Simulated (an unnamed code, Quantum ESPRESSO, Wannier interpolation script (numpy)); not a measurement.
**free-standing square Ni monolayer, spacing 2.356 A: anisotropy of the anomalous Hall effect**

The moments of free-standing square Ni monolayer, spacing 2.356 A are set along different axes. Does the Hall vector follow them, and does its size change?

Method: PBEsol, plane waves, spinors with spin–orbit coupling; Wannier interpolation on the unnamed code's states.

Report form: the programs' logs are mostly left out.

**1. Starting point**

The cell holds 1 atom: 1 Ni. Its edges and angles: a = 2.356 Å, b = 2.356 Å, c = 14.000 Å, α = 90.0°, β = 90.0°, γ = 90.0°. model lattice. Vacuum lies along c.

Structure file:

```cif
data_structure
_symmetry_space_group_name_H-M 'P 1'
_symmetry_Int_Tables_number 1
_cell_length_a 2.3560
_cell_length_b 2.3560
_cell_length_c 14.0000
_cell_angle_alpha 90.000
_cell_angle_beta 90.000
_cell_angle_gamma 90.000
_cell_volume 77.71
loop_
_atom_site_label
_atom_site_type_symbol
_atom_site_fract_x
_atom_site_fract_y
_atom_site_fract_z
_atom_site_occupancy
Ni1 Ni 0.00000 0.00000 0.50000 1
```

 

**2. Self-consistent run, the unnamed code**

Without spin–orbit coupling the anomalous Hall conductivity of a collinear magnet vanishes, so the run uses two-component states. It also sets the energy scale for the windows of the Wannier step. With the coupling on, the direction of the moments lowers the symmetry and decides which components may be finite. A path through the zone is solved too, as a test for the model.

Starting order: parallel moments, majority spin along (0.00, 0.00, 1.00).

Input file input.yaml:

```yaml
crystal:
  lattice:
    - [2.356, 0.0, 0.0]
    - [0.0, 2.356, 0.0]
    - [0.0, 0.0, 14.0]
  atoms:
    - { symbol: Ni, position: [0.0, 0.0, 0.5], spin: 1.0, spin_axis: [0.0, 0.0, 1.0] }
kpoints:
  mp_grid: { grid: [9, 9, 1] }
  band_path:
    path: [[0.0, 0.0, 0.0], [0.0, 0.5, 0.0], [0.5, 0.5, 0.0], [0.0, 0.0, 0.0]]
    npoints: 15
scf:
  occupations: { method: fermi_dirac, width: 0.05 }
  n_extra_bands: 10
  max_iter: 120
hamiltonian:
  xc: pbesol
  pseudopotentials: { kind: nc_fr }
magnetization:
  noncollinear: true
  spin_orbit: true
basis:
  ecutwfc: 1070.0
output:
  write_bands: true
  eigenvalues: true
checkpoint:
  write: ck
```

Command:

```
$ dft run input.yaml --threads 2 --pin off --max-ram 6144MiB --backend cpu --events-out ev --progress --plain --runs-dir out
```

The job ended after 34 s (2 threads of Arm Neoverse V2, shared host; peak memory 0.7 GiB).

Numbers from this step:

| Property | Result |
| --- | --- |
| Fermi energy | -1.843 eV |
| magnetization | 0.8997 μB |

The run ends ferromagnetic, in the typed pattern.

The cutoff lies under the one recommended for these potentials, to save time; total energies need not be converged at it.

**3. Wannier functions**

Hall sums need up to millions of k-points, far too many to solve directly. Wannier functions carry the Hamiltonian from a coarse mesh to any point. States in the frozen window are kept exactly on the mesh, and the wide outer window gives the s and p orbitals states to project on.

Trial orbitals: Ni 4s, Ni 4p and Ni 3d (18 spinor functions). The windows are counted from the Fermi energy of the run before: outer to 38.0 eV above it, frozen to 3.0 eV.

input.yaml, the sections that differ from step 2:

```yaml
kpoints:
  mp_grid: { grid: [9, 9, 1] }
checkpoint:
  read: ck
  post_process_only: true
output:
  wannier:
    kmesh: [6, 6, 1]
    projections:
      - { species: Ni, l: s, shell: 4 }
      - { species: Ni, l: p, shell: 4 }
      - { species: Ni, l: d, shell: 3 }
    seedname: w
    disentanglement:
      window: [-7.49, 36.16]
      frozen_window: [-7.49, 1.16]
      conv_tol: 1.0e-07
      mix: 1.0
    minimise: true
    conv_tol: 1.0e-05
    max_iter: 1500
    write_tb: true
    ahc: { kmesh: [18, 18, 1], sigma_tolerance_s_per_cm: 50.0 }
# crystal, scf, hamiltonian, magnetization, basis: as in step 2
```

Wall time 2 min (2 threads); peak memory 1.1 GiB; 3.9 min of CPU time.

Read from the output:

```
gauge-invariant spread                         : 12.42 Å²
total spread                                   : 15.50 Å²
line searches of the spread                    : 49
subspace iterations                            : 53
mean miss of frozen states between mesh points : 0.01801 eV
```

The run warns that some states missed the solver's threshold; the test on the path below shows whether that reached the model.

**4. Interpolation on dense meshes**

The Berry curvature peaks sharply where spin–orbit coupling splits states near the Fermi energy, so the sum is repeated on finer meshes, and a temperature smooths the occupation step.

A script picks the subspace from the projections, lowers the spread by a short descent, and takes spin and orbital operators from the orthonormalised projections. Pairs of states closer than 0.02 eV are damped in the spin and orbital sums (the key broadening serves the optics alone). Meshes are rounded to multiples of the Wannier mesh, and the results are averaged over the point group, which imposes its zeros and equalities. The tops of the windows are set anew from the energies on the Wannier mesh. The key l_leaves_out drops the listed p shells from the orbital operator. The cell holds 14.0 Å along the normal, vacuum included. Logs give S/cm of that cell; tables and results give the sheet's conductance, and components with a current or field along the normal have no meaning. The axis is that of the majority spin, which the programs print as a positive magnetization.

Input file berry.in:

```
seed = w
model = projections
fermi_energy = -1.84325
temperature = 300
threads = 2
electrons = 10
moments = -0.000 -0.000 0.930
meshes = 72 72 1  150 150 1  222 222 1
reduce_mesh = true
outer_window = -7.49 34.74
frozen_window = -7.49 1.16
subspace_iterations = 15
spread_steps = 150
start = atomic
l_leaves_out = 2  # p shells of the metals
broadening = 0.1
plane = -0.5 -0.5 -0.0  1 0 0  0 1 0
plane_points = 61
node_window = 0.2
node_mesh = 14
tight_binding_limit = true
bands_file = bands.tsv
path = 0 0 0  0 0.5 0  0.5 0.5 0  0 0 0
check_window = 1.5
```

Command:

```
$ python berry.py berry.in
```

The job ended after 8.5 s (2 threads; peak memory 0.23 GiB).

Counting electrons on the dense mesh moves the Fermi energy by -31 meV from the typed one; the mesh and smearing of the self-consistent run and the miss of the model all enter. All sums of the script use the moved value.

The model follows the run's bands within 1.5 eV of the Fermi energy to 20 meV r.m.s. and 163 meV at worst, inside the 50 and 400 meV that were set as limits.

On the meshes from coarse to fine the Hall conductance at 300 K reads 0.443, 0.443 and 0.444 e²/h. The last step changes it by under 1 %, so at the Fermi energy the sum has settled for this model.

On the meshes from coarse to fine the spin Hall component z:xy at 300 K reads 0.239, 0.237 and 0.238 (hbar/e) e²/h. The last step changes it by under 1 %, so at the Fermi energy the sum has settled for this model.

T = 300 K, mesh [222, 222, 1]. Table of anomalous Hall conductivity, xy by shift of the Fermi energy, zero at the neutral filling:

shift of the Fermi energy (eV), anomalous Hall conductivity, xy (e²/h) and a bar from the least value:
```
    -1.50      -2.26 
    -1.35      -0.43 ##############
    -1.20      -0.74 ############
    -1.05      -1.18 ########
    -0.95       0.09 ##################
    -0.80       1.69 ##############################
    -0.65       0.90 ########################
    -0.50       0.93 ########################
    -0.35       1.60 #############################
    -0.20       0.30 ###################
    -0.05       0.40 ####################
     0.00       0.44 #####################
     0.05       0.52 #####################
     0.20       0.82 #######################
     0.35       0.35 ####################
     0.50       0.10 ##################
     0.65       0.06 ##################
     0.80       0.05 ##################
     0.95       0.04 ##################
     1.05       0.05 ##################
     1.20       0.04 ##################
     1.35       0.04 #################
     1.50       0.03 #################
```

T = 300 K, mesh [222, 222, 1]. Table of spin Hall conductivity, z:xy by shift of the Fermi energy, zero at the neutral filling:

shift of the Fermi energy (eV), spin Hall conductivity, z:xy ((hbar/e) e²/h) and a bar from the least value:
```
    -1.50      0.198 ########
    -1.40      0.422 ###############
    -1.35      0.351 #############
    -1.25      0.152 #######
    -1.20      0.108 #####
    -1.10      0.258 ##########
    -1.00      0.736 #########################
    -0.95      0.876 ##############################
    -0.85      0.480 #################
    -0.75     -0.038 
    -0.70      0.103 #####
    -0.60      0.229 #########
    -0.55      0.297 ###########
    -0.45      0.536 ###################
    -0.35      0.739 ##########################
    -0.30      0.703 ########################
    -0.20      0.214 #########
    -0.10      0.209 ########
    -0.05      0.222 #########
     0.00      0.238 #########
     0.05      0.265 ##########
     0.10      0.306 ############
     0.20      0.353 #############
     0.30      0.059 ####
     0.35     -0.050 
     0.45      0.015 ##
     0.55      0.061 ####
     0.60      0.062 ####
     0.70      0.059 ####
     0.75      0.056 ###
     0.85      0.052 ###
     0.95      0.051 ###
     1.00      0.051 ###
     1.10      0.051 ###
     1.20      0.048 ###
     1.25      0.047 ###
     1.35      0.043 ###
     1.40      0.041 ###
     1.50      0.038 ###
```

**5. The state with spin–orbit coupling, the unnamed code**

The moments are set along another axis, and the chain is run anew.

Starting order: parallel moments, majority spin along (1.00, 0.00, 0.00).

input.yaml, the sections that differ from step 3:

```yaml
crystal:
  lattice:
    - [2.356, 0.0, 0.0]
    - [0.0, 2.356, 0.0]
    - [0.0, 0.0, 14.0]
  atoms:
    - { symbol: Ni, position: [0.0, 0.0, 0.5], spin: 1.0, spin_axis: [1.0, 0.0, 0.0] }
kpoints:
  mp_grid: { grid: [9, 9, 1] }
  band_path:
    path: [[0.0, 0.0, 0.0], [0.0, 0.5, 0.0], [0.5, 0.5, 0.0], [0.0, 0.0, 0.0]]
    npoints: 15
output:
  write_bands: true
  eigenvalues: true
checkpoint:
  write: ck
# scf, hamiltonian, magnetization, basis: as in step 3
```

Command:

```
$ dft run input.yaml --threads 2 --pin off --max-ram 6144MiB --backend cpu --events-out ev --progress --plain --runs-dir out
```

Wall time 44 s (2 threads); peak memory 0.78 GiB.

Read from the output:

```yaml
fermi_energy: -1.842 eV
magnetization: 0.9017 μB
```

The run ends ferromagnetic, in the typed pattern.

**6. The Wannier set**

The Wannier step is made anew for this run.

Trial orbitals: Ni 4s, Ni 4p and Ni 3d (18 spinor functions). The windows are counted from the Fermi energy of the run before: outer to 38.0 eV above it, frozen to 3.0 eV.

input.yaml, the sections that differ from step 5:

```yaml
kpoints:
  mp_grid: { grid: [9, 9, 1] }
checkpoint:
  read: ck
  post_process_only: true
output:
  wannier:
    kmesh: [6, 6, 1]
    projections:
      - { species: Ni, l: s, shell: 4 }
      - { species: Ni, l: p, shell: 4 }
      - { species: Ni, l: d, shell: 3 }
    seedname: w
    disentanglement: { window: [-7.49, 36.16], frozen_window: [-7.49, 1.16] }
# crystal, scf, hamiltonian, magnetization, basis: as in step 5
```

The job ended after 2.6 min (2 threads; peak memory 1.2 GiB; 5.2 min of CPU time).

The run warns that some states missed the solver's threshold; the test on the path below shows whether that reached the model.

The run wrote the overlaps, projections and energies for the next step.

**7. Berry-phase sums**

The script again builds its own model from the overlaps and sums it.

Edit berry.in of step 4 so:

```diff
@@ -2,3 +2,3 @@
 model = projections
-fermi_energy = -1.84325
+fermi_energy = -1.84228
 temperature = 300
@@ -6,3 +6,3 @@
 electrons = 10
-moments = -0.000 -0.000 0.930
+moments = 0.932 0.000 0.000
 meshes = 72 72 1  150 150 1  222 222 1
```

Command:

```
$ python berry.py berry.in
```

It took 11 s on 2 threads; peak memory 0.23 GiB; 19 s of CPU time.

Counting electrons on the dense mesh moves the Fermi energy by -28 meV from the typed one; the mesh and smearing of the self-consistent run and the miss of the model all enter. All sums of the script use the moved value.

The model follows the run's bands within 1.5 eV of the Fermi energy to 20 meV r.m.s. and 163 meV at worst, inside the 50 and 400 meV that were set as limits.

The magnetic point group allows no Hall current in the plane, so the Hall and Nernst sums vanish at every filling.

**8. Side by side**

| run | Hall conductance, xy (e²/h) | Nernst conductance, xy (nA/K) | miss along the path near the Fermi energy, r.m.s. (eV) | core-minutes |
| --- | --- | --- | --- | --- |
| spin along (0.00, 0.00, 1.00) | 0.444 | -0.337 | 0.0204 | 5.4 |
| spin along (1.00, 0.00, 0.00) | 0 | 0 | 0.0204 | 7.1 |

**9. Results**

* Hall conductance, xy, spin along (0.00, 0.00, 1.00): 0.444 e²/h
* Hall conductance, xy, spin along (1.00, 0.00, 0.00): 0 e²/h

**Reading.** The sheet's Hall conductance is 0.444 e²/h with the spin along the normal and 0 e²/h with it in the plane, where the symmetry of this direction forbids it at every filling. In doubt for spin along (0.00, 0.00, 1.00): the spin Hall value (on a common mesh another Wannier model of this state gives 0.0831 against 0.237 for one component). Some of the Wannier steps also ran the program's own minimisation, which adds to their cost and isn't used in the sums. The free energy is lowest for spin along (1.00, 0.00, 0.00), by 0.95 meV a cell; on these meshes that difference is a rough guide at best. Only the intrinsic part is computed; wherever there are carriers, scattering adds side-jump and skew parts of either sign. The typed magnetic state was kept; it was not shown to be the lowest, and a real sample may order otherwise. The atoms were not relaxed.

[Logs and program files are shortened in this print: banners, set-up blocks, solver, clock and traceback lines can be left out without a mark of their own.]

[Logs are printed without paths, hosts, clocks, repeated set-up lines and the standing remarks that a program may print on its own settings, such as how far it seeks lower states.]

[Hosts, paths, dates, database ids (printed as entryN), source tags and the programs' standing remarks are cut or masked in the printed files.]

[Where a cell is said to come from a database of computed structures, the database is the Materials Project.]

[Lattice constants of own cells that a recipe calls measured were typed without a cited source.]

[This study's Quantum ESPRESSO runs used version 7.5.]
